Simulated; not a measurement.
## Converging the field response of a RbMgF3 (001), MgF2 faces film

Which settings does the induced dipole of a RbMgF3 (001), MgF2 faces film need, and which can be cut?

Main program and level: unnamed code; plane-wave DFT, PBE, built-in PAW, in the first sound run; inputs show where later runs differ.

This is a report of a sequence of runs, with most program output left out.

### 1. The starting structure

The cell holds 13 atoms: 3 Mg, 8 F and 2 Rb. Its edges and angles: a = 4.060 Å, b = 4.060 Å, c = 26.120 Å, α = 90.0°, β = 90.0°, γ = 90.0°. It derives from RbMgF3 (perovskite RbMgF3). Vacuum lies along c.

Structure file:

```cif
data_structure
_symmetry_space_group_name_H-M 'P 1'
_symmetry_Int_Tables_number 1
_cell_length_a 4.0600
_cell_length_b 4.0600
_cell_length_c 26.1200
_cell_angle_alpha 90.000
_cell_angle_beta 90.000
_cell_angle_gamma 90.000
_cell_volume 430.55
loop_
_atom_site_label
_atom_site_type_symbol
_atom_site_fract_x
_atom_site_fract_y
_atom_site_fract_z
_atom_site_occupancy
Mg1 Mg 0.50000 0.50000 0.34456 1
F2 F 0.00000 0.50000 0.34456 1
F3 F 0.50000 0.00000 0.34456 1
Rb4 Rb 0.00000 0.00000 0.42228 1
F5 F 0.50000 0.50000 0.42228 1
Mg6 Mg 0.50000 0.50000 0.50000 1
F7 F 0.00000 0.50000 0.50000 1
F8 F 0.50000 0.00000 0.50000 1
Rb9 Rb 0.00000 0.00000 0.57772 1
F10 F 0.50000 0.50000 0.57772 1
Mg11 Mg 0.50000 0.50000 0.65544 1
F12 F 0.00000 0.50000 0.65544 1
F13 F 0.50000 0.00000 0.65544 1
```

### 2. Single point, setting first choice

The first choice: the default cutoff of 420 eV, a 6×6×1 mesh, 18 Å of vacuum, 0.1 V/Å and a tight threshold. Each later run changes one input against this one; other functionals and files bring their own cutoffs.

The input, input.yaml:

```yaml
crystal:
  lattice:
    - [4.06, 0.0, 0.0]
    - [0.0, 4.06, 0.0]
    - [0.0, 0.0, 26.12]
  atoms:
    - { symbol: Mg, position: [0.5, 0.5, 0.3445635528] }
    - { symbol: F, position: [0.0, 0.5, 0.3445635528] }
    - { symbol: F, position: [0.5, 0.0, 0.3445635528] }
    - { symbol: Rb, position: [0.0, 0.0, 0.4222817764] }
    - { symbol: F, position: [0.5, 0.5, 0.4222817764] }
    - { symbol: Mg, position: [0.5, 0.5, 0.5] }
    - { symbol: F, position: [0.0, 0.5, 0.5] }
    - { symbol: F, position: [0.5, 0.0, 0.5] }
    - { symbol: Rb, position: [0.0, 0.0, 0.5777182236] }
    - { symbol: F, position: [0.5, 0.5, 0.5777182236] }
    - { symbol: Mg, position: [0.5, 0.5, 0.6554364472] }
    - { symbol: F, position: [0.0, 0.5, 0.6554364472] }
    - { symbol: F, position: [0.5, 0.0, 0.6554364472] }
kpoints:
  mp_grid: { grid: [6, 6, 1] }
hamiltonian:
  xc: pbe
scf:
  occupations: { method: fixed }
  convergence: { dr2_threshold: 1.0e-10 }
efield:
  axis: 3
  dipole_correction: true
  ramp_position: 0.97
  ramp_width: 0.06
  amplitude: 0.1
output:
  write_potential: true
  write_density: true
  volumetric_format: npy
```

Launch:

```console
$ dft run input.yaml --threads 4 --pin off --max-ram 6144MiB --backend cpu --events-out ev --progress --plain --runs-dir out
```

Run time: 12 s. Hardware: 4 threads of AMD EPYC 7R43, shared host; peak memory 0.99 GiB.

Numbers from this step:

```
gap on the k-mesh                       : 5.082 eV
dipole along the normal                 : 0.05417 e·Å
equivalent conductor thickness p/(ε₀AE) : 5.946 Å
```

Running mean over 4.06 Å of the planar mean, with the applied field; the ramp of the sawtooth is left out. The electron's electrostatic potential energy less the highest filled level by z:

```tsv
z (Å)	electron's electrostatic potential energy less the highest filled level (eV)
4	5.99
5	6.09
6	6.12
7	4.46
8	2.85
9	0.753
10	-1.31
11	-1.40
12	-1.36
13	-1.32
14	-1.27
15	-1.22
16	-1.07
17	0.637
18	3.27
19	4.69
20	6.89
21	7.09
22	7.20
23	7.30
```

The dipole corresponds to a conductor 5.946 Å thick.

### 3. Run, box 26.1 Å

Edit input.yaml of step 2 so:

```diff
@@ -32,2 +32,4 @@
   amplitude: 0.1
+basis:
+  ecutwfc: "250 eV"
 output:
```

Elapsed: 4.9 s, on 4 threads; peak memory 0.62 GiB.

The dipole corresponds to a conductor 5.925 Å thick, -0.36 % from the first choice, at 0.46 times its CPU time.

### 4. Run, box 26.1 Å (run 2)

Edit input.yaml of step 3 so:

```diff
@@ -33,3 +33,3 @@
 basis:
-  ecutwfc: "250 eV"
+  ecutwfc: "330 eV"
 output:
```

Elapsed: 7.2 s, on 4 threads; peak memory 0.77 GiB; 27 s of CPU time.

The dipole corresponds to a conductor 5.940 Å thick, -0.11 % from the first choice, at 0.68 times its CPU time.

### 5. Run, box 26.1 Å (run 3)

Edit input.yaml of step 4 so:

```diff
@@ -33,3 +33,3 @@
 basis:
-  ecutwfc: "330 eV"
+  ecutwfc: "600 eV"
 output:
```

The job ended after 17 s (4 threads; peak memory 1.5 GiB).

The dipole corresponds to a conductor 5.947 Å thick, +0.01 % from the first choice, at 1.7 times its CPU time.

### 6. Single point, box 26.1 Å

Edit input.yaml of step 5 so:

```diff
@@ -20,3 +20,3 @@
 kpoints:
-  mp_grid: { grid: [6, 6, 1] }
+  mp_grid: { grid: [1, 1, 1] }
 hamiltonian:
@@ -32,4 +32,2 @@
   amplitude: 0.1
-basis:
-  ecutwfc: "600 eV"
 output:
```

The job ended after 1.7 s (4 threads; peak memory 0.46 GiB).

The dipole corresponds to a conductor 6.374 Å thick, +7.20 % from the first choice, at 0.13 times its CPU time.

### 7. Run, box 26.1 Å (run 4)

Edit input.yaml of step 6 so:

```diff
@@ -20,3 +20,3 @@
 kpoints:
-  mp_grid: { grid: [1, 1, 1] }
+  mp_grid: { grid: [2, 2, 1] }
 hamiltonian:
```

Elapsed: 2.7 s, on 4 threads; peak memory 0.72 GiB.

The dipole corresponds to a conductor 5.955 Å thick, +0.15 % from the first choice, at 0.24 times its CPU time.

### 8. Single point, box 26.1 Å (run 2)

Edit input.yaml of step 7 so:

```diff
@@ -20,3 +20,3 @@
 kpoints:
-  mp_grid: { grid: [2, 2, 1] }
+  mp_grid: { grid: [3, 3, 1] }
 hamiltonian:
```

The job ended after 3.4 s (4 threads; peak memory 0.72 GiB; 12 s of CPU time).

The dipole corresponds to a conductor 5.946 Å thick, -0.00 % from the first choice, at 0.31 times its CPU time.

### 9. Single point, box 26.1 Å (run 3)

Edit input.yaml of step 8 so:

```diff
@@ -20,3 +20,3 @@
 kpoints:
-  mp_grid: { grid: [3, 3, 1] }
+  mp_grid: { grid: [12, 12, 1] }
 hamiltonian:
```

It took 31 s on 4 threads; peak memory 1.4 GiB.

The dipole corresponds to a conductor 5.946 Å thick, -0.00 % from the first choice, at 3.0 times its CPU time.

### 10. Single point, box 18.1 Å

The cell differs from the one that the last finished run ended in (c 26.120 → 18.120 Å).

input.yaml, the sections that differ from step 9:

```yaml
crystal:
  lattice:
    - [4.06, 0.0, 0.0]
    - [0.0, 4.06, 0.0]
    - [0.0, 0.0, 18.12]
  atoms:
    - { symbol: Mg, position: [0.5, 0.5, 0.2759381898] }
    - { symbol: F, position: [0.0, 0.5, 0.2759381898] }
    - { symbol: F, position: [0.5, 0.0, 0.2759381898] }
    - { symbol: Rb, position: [0.0, 0.0, 0.3879690949] }
    - { symbol: F, position: [0.5, 0.5, 0.3879690949] }
    - { symbol: Mg, position: [0.5, 0.5, 0.5] }
    - { symbol: F, position: [0.0, 0.5, 0.5] }
    - { symbol: F, position: [0.5, 0.0, 0.5] }
    - { symbol: Rb, position: [0.0, 0.0, 0.6120309051] }
    - { symbol: F, position: [0.5, 0.5, 0.6120309051] }
    - { symbol: Mg, position: [0.5, 0.5, 0.7240618102] }
    - { symbol: F, position: [0.0, 0.5, 0.7240618102] }
    - { symbol: F, position: [0.5, 0.0, 0.7240618102] }
kpoints:
  mp_grid: { grid: [6, 6, 1] }
# hamiltonian, scf, efield, output: as in step 9
```

The job ended after 6.8 s (4 threads; peak memory 0.79 GiB; 26 s of CPU time).

The dipole corresponds to a conductor 5.945 Å thick, -0.02 % from the first choice, at 0.65 times its CPU time.

### 11. Run, box 22.1 Å

The cell differs from the one that the last finished run ended in (c 18.120 → 22.120 Å).

input.yaml, the sections that differ from step 10:

```yaml
crystal:
  lattice:
    - [4.06, 0.0, 0.0]
    - [0.0, 4.06, 0.0]
    - [0.0, 0.0, 22.12]
  atoms:
    - { symbol: Mg, position: [0.5, 0.5, 0.3164556962] }
    - { symbol: F, position: [0.0, 0.5, 0.3164556962] }
    - { symbol: F, position: [0.5, 0.0, 0.3164556962] }
    - { symbol: Rb, position: [0.0, 0.0, 0.4082278481] }
    - { symbol: F, position: [0.5, 0.5, 0.4082278481] }
    - { symbol: Mg, position: [0.5, 0.5, 0.5] }
    - { symbol: F, position: [0.0, 0.5, 0.5] }
    - { symbol: F, position: [0.5, 0.0, 0.5] }
    - { symbol: Rb, position: [0.0, 0.0, 0.5917721519] }
    - { symbol: F, position: [0.5, 0.5, 0.5917721519] }
    - { symbol: Mg, position: [0.5, 0.5, 0.6835443038] }
    - { symbol: F, position: [0.0, 0.5, 0.6835443038] }
    - { symbol: F, position: [0.5, 0.0, 0.6835443038] }
# kpoints, hamiltonian, scf, efield, output: as in step 10
```

It took 8.4 s on 4 threads; peak memory 0.88 GiB; 32 s of CPU time.

The dipole corresponds to a conductor 5.946 Å thick, -0.01 % from the first choice, at 0.81 times its CPU time.

### 12. Single point, box 34.1 Å

The cell differs from the one that the last finished run ended in (c 22.120 → 34.120 Å).

input.yaml, the sections that differ from step 11:

```yaml
crystal:
  lattice:
    - [4.06, 0.0, 0.0]
    - [0.0, 4.06, 0.0]
    - [0.0, 0.0, 34.12]
  atoms:
    - { symbol: Mg, position: [0.5, 0.5, 0.3810082063] }
    - { symbol: F, position: [0.0, 0.5, 0.3810082063] }
    - { symbol: F, position: [0.5, 0.0, 0.3810082063] }
    - { symbol: Rb, position: [0.0, 0.0, 0.4405041032] }
    - { symbol: F, position: [0.5, 0.5, 0.4405041032] }
    - { symbol: Mg, position: [0.5, 0.5, 0.5] }
    - { symbol: F, position: [0.0, 0.5, 0.5] }
    - { symbol: F, position: [0.5, 0.0, 0.5] }
    - { symbol: Rb, position: [0.0, 0.0, 0.5594958968] }
    - { symbol: F, position: [0.5, 0.5, 0.5594958968] }
    - { symbol: Mg, position: [0.5, 0.5, 0.6189917937] }
    - { symbol: F, position: [0.0, 0.5, 0.6189917937] }
    - { symbol: F, position: [0.5, 0.0, 0.6189917937] }
# kpoints, hamiltonian, scf, efield, output: as in step 11
```

It took 14 s on 4 threads; peak memory 1.2 GiB; 53 s of CPU time.

The dipole corresponds to a conductor 5.945 Å thick, -0.02 % from the first choice, at 1.3 times its CPU time.

### 13. Run, box 26.1 Å (run 5)

The input, input.yaml:

```yaml
crystal:
  lattice:
    - [4.06, 0.0, 0.0]
    - [0.0, 4.06, 0.0]
    - [0.0, 0.0, 26.12]
  atoms:
    - { symbol: Mg, position: [0.5, 0.5, 0.3445635528] }
    - { symbol: F, position: [0.0, 0.5, 0.3445635528] }
    - { symbol: F, position: [0.5, 0.0, 0.3445635528] }
    - { symbol: Rb, position: [0.0, 0.0, 0.4222817764] }
    - { symbol: F, position: [0.5, 0.5, 0.4222817764] }
    - { symbol: Mg, position: [0.5, 0.5, 0.5] }
    - { symbol: F, position: [0.0, 0.5, 0.5] }
    - { symbol: F, position: [0.5, 0.0, 0.5] }
    - { symbol: Rb, position: [0.0, 0.0, 0.5777182236] }
    - { symbol: F, position: [0.5, 0.5, 0.5777182236] }
    - { symbol: Mg, position: [0.5, 0.5, 0.6554364472] }
    - { symbol: F, position: [0.0, 0.5, 0.6554364472] }
    - { symbol: F, position: [0.5, 0.0, 0.6554364472] }
kpoints:
  mp_grid: { grid: [6, 6, 1] }
hamiltonian:
  xc: pbe
scf:
  occupations: { method: fixed }
  convergence: { dr2_threshold: 1.0e-10 }
efield:
  axis: 3
  dipole_correction: true
  ramp_position: 0.97
  ramp_width: 0.06
  amplitude: 0.005
output:
  write_potential: true
  write_density: true
  volumetric_format: npy
```

It took 11 s on 4 threads; peak memory 0.99 GiB.

The dipole corresponds to a conductor 5.946 Å thick, -0.00 % from the first choice, at 1.1 times its CPU time.

### 14. Run, box 26.1 Å (run 6)

Edit input.yaml of step 13 so:

```diff
@@ -31,3 +31,3 @@
   ramp_width: 0.06
-  amplitude: 0.005
+  amplitude: 0.03
 output:
```

Wall time 10 s (4 threads); peak memory 0.97 GiB; 39 s of CPU time.

The dipole corresponds to a conductor 5.946 Å thick, -0.00 % from the first choice, at 0.98 times its CPU time.

### 15. Run, box 26.1 Å (run 7)

Edit input.yaml of step 14 so:

```diff
@@ -31,3 +31,3 @@
   ramp_width: 0.06
-  amplitude: 0.03
+  amplitude: 0.3
 output:
```

Wall time 11 s (4 threads); peak memory 1 GiB.

The dipole corresponds to a conductor 5.949 Å thick, +0.04 % from the first choice, at 1.1 times its CPU time.

### 16. Run, box 26.1 Å (run 8)

Edit input.yaml of step 15 so:

```diff
@@ -25,3 +25,3 @@
   occupations: { method: fixed }
-  convergence: { dr2_threshold: 1.0e-10 }
+  convergence: { dr2_threshold: 0.0001 }
 efield:
@@ -31,3 +31,3 @@
   ramp_width: 0.06
-  amplitude: 0.3
+  amplitude: 0.1
 output:
```

Elapsed: 9.5 s, on 4 threads; peak memory 1 GiB.

The dipole corresponds to a conductor 5.956 Å thick, +0.16 % from the first choice, at 0.92 times its CPU time.

### 17. Run, box 26.1 Å (run 9)

Edit input.yaml of step 16 so:

```diff
@@ -25,3 +25,3 @@
   occupations: { method: fixed }
-  convergence: { dr2_threshold: 0.0001 }
+  convergence: { dr2_threshold: 1.0e-06 }
 efield:
```

The job ended after 14 s (4 threads; peak memory 1 GiB).

The dipole corresponds to a conductor 5.946 Å thick, -0.01 % from the first choice, at 1.3 times its CPU time.

### 18. Run, box 26.1 Å (run 10)

Edit input.yaml of step 17 so:

```diff
@@ -25,3 +25,3 @@
   occupations: { method: fixed }
-  convergence: { dr2_threshold: 1.0e-06 }
+  convergence: { dr2_threshold: 1.0e-08 }
 efield:
```

Run time: 12 s. Hardware: 4 threads; peak memory 1 GiB; 46 s of CPU time.

The dipole corresponds to a conductor 5.946 Å thick, -0.00 % from the first choice, at 1.2 times its CPU time.

### 19. Single point, box 26.1 Å (run 4)

This step: plane-wave DFT, LDA, built-in PAW.

Edit input.yaml of step 18 so:

```diff
@@ -22,6 +22,6 @@
 hamiltonian:
-  xc: pbe
+  xc: lda
 scf:
   occupations: { method: fixed }
-  convergence: { dr2_threshold: 1.0e-08 }
+  convergence: { dr2_threshold: 1.0e-10 }
 efield:
```

The job ended after 11 s (4 threads; peak memory 0.96 GiB; 42 s of CPU time).

The dipole corresponds to a conductor 6.009 Å thick, +1.05 % from the first choice, at 1.1 times its CPU time.

### 20. Single point, box 26.1 Å (run 5)

This step: plane-wave DFT, r2SCAN, built-in PAW.

Edit input.yaml of step 19 so:

```diff
@@ -22,3 +22,3 @@
 hamiltonian:
-  xc: lda
+  xc: r2scan
 scf:
```

Wall time 20 s (4 threads); peak memory 1.7 GiB; 75 s of CPU time.

The dipole corresponds to a conductor 5.736 Å thick, -3.54 % from the first choice, at 1.9 times its CPU time.

### 21. Single point, box 26.1 Å (run 6)

This step: plane-wave DFT, PBE, norm-conserving.

Edit input.yaml of step 20 so:

```diff
@@ -22,3 +22,4 @@
 hamiltonian:
-  xc: r2scan
+  xc: pbe
+  pseudopotentials: { kind: nc }
 scf:
```

The job ended after 80 s (4 threads; peak memory 3.7 GiB).

The dipole corresponds to a conductor 5.947 Å thick, +0.01 % from the first choice, at 7.8 times its CPU time.

### 22. Single point, box 26.1 Å (run 7)

This step: plane-wave DFT, PBE, JTH PAW.

Edit input.yaml of step 21 so:

```diff
@@ -23,3 +23,3 @@
   xc: pbe
-  pseudopotentials: { kind: nc }
+  pseudopotentials: { kind: paw, source: jth }
 scf:
```

The job ended after 99 s (4 threads; peak memory 4.8 GiB; 6.4 min of CPU time).

The dipole corresponds to a conductor 5.912 Å thick, -0.57 % from the first choice, at 9.7 times its CPU time.

### 23. The series together

Times are for 4 threads of AMD EPYC 7R43, shared host. Results by setting:

```tsv
no.	setting	equivalent conductor thickness p/(ε₀AE) (Å)	time	memory (GiB)
1	first choice	5.946	12 s	0.99
2	cutoff 250 eV	5.925	4.9 s	0.62
3	cutoff 330 eV	5.940	7.2 s	0.77
4	cutoff 600 eV	5.947	17 s	1.5
5	mesh 1x1	6.374	1.7 s	0.46
6	mesh 2x2	5.955	2.7 s	0.72
7	mesh 3x3	5.946	3.4 s	0.72
8	mesh 12x12	5.946	31 s	1.4
9	vacuum 10 Å	5.945	6.8 s	0.79
10	vacuum 14 Å	5.946	8.4 s	0.88
11	vacuum 26 Å	5.945	14 s	1.2
12	field 0.005 V/Å	5.946	11 s	0.99
13	field 0.03 V/Å	5.946	10 s	0.97
14	field 0.3 V/Å	5.949	11 s	1.00
15	SCF threshold 1e-04 eV	5.956	9.5 s	1.0
16	SCF threshold 1e-06 eV	5.946	14 s	1.00
17	SCF threshold 1e-08 eV	5.946	12 s	1.00
18	LDA, built-in PAW (420 eV)	6.009	11 s	0.96
19	r2SCAN, built-in PAW (500 eV)	5.736	20 s	1.7
20	PBE, norm-conserving (1320 eV)	5.947	80 s	3.7
21	PBE, JTH PAW (1500 eV)	5.912	99 s	4.8
```

### 24. Outcome

* equivalent conductor thickness, first choice: 5.946 Å
* equivalent conductor thickness, cutoff 600 eV: 5.947 Å
* equivalent conductor thickness, mesh 1x1: 6.374 Å
* equivalent conductor thickness, vacuum 26 Å: 5.945 Å
* equivalent conductor thickness, LDA, built-in PAW (420 eV): 6.009 Å
* equivalent conductor thickness, r2SCAN, built-in PAW (500 eV): 5.736 Å

**Reading.** The first choice gives 5.95 Å. Numerical settings off by more than 1 % against it: mesh 1x1 (+7.2 %). The cheapest single change that stays within 0.5 % is mesh 2x2, at 24 % of the CPU time. Functionals and files move it by +1.0 % (LDA, built-in PAW (420 eV)), -3.5 % (r2SCAN, built-in PAW (500 eV)), under 0.1 % (PBE, norm-conserving (1320 eV)) and -0.6 % (PBE, JTH PAW (1500 eV)). The film is symmetric and its atoms are held, so the dipole is the electronic response to the field alone. Times of a few seconds on a shared host rank the settings only roughly. In 2 runs of the series (cutoff 250 eV and vacuum 10 Å) the program warns that electrons reach the sawtooth's ramp, which makes dipole and work function less sure.

[Logs are printed without paths, hosts, clocks, repeated set-up lines and the standing remarks that a program may print on its own settings, such as how far it seeks lower states.]

[Hosts, paths, dates, database ids (printed as entryN), source tags and the programs' standing remarks are cut or masked in the printed files.]

[Maps of the electrostatic potential energy from the program leave out the sawtooth potential of an applied field or a dipole correction, so their vacuum need not be flat; planar profiles and work functions include it.]
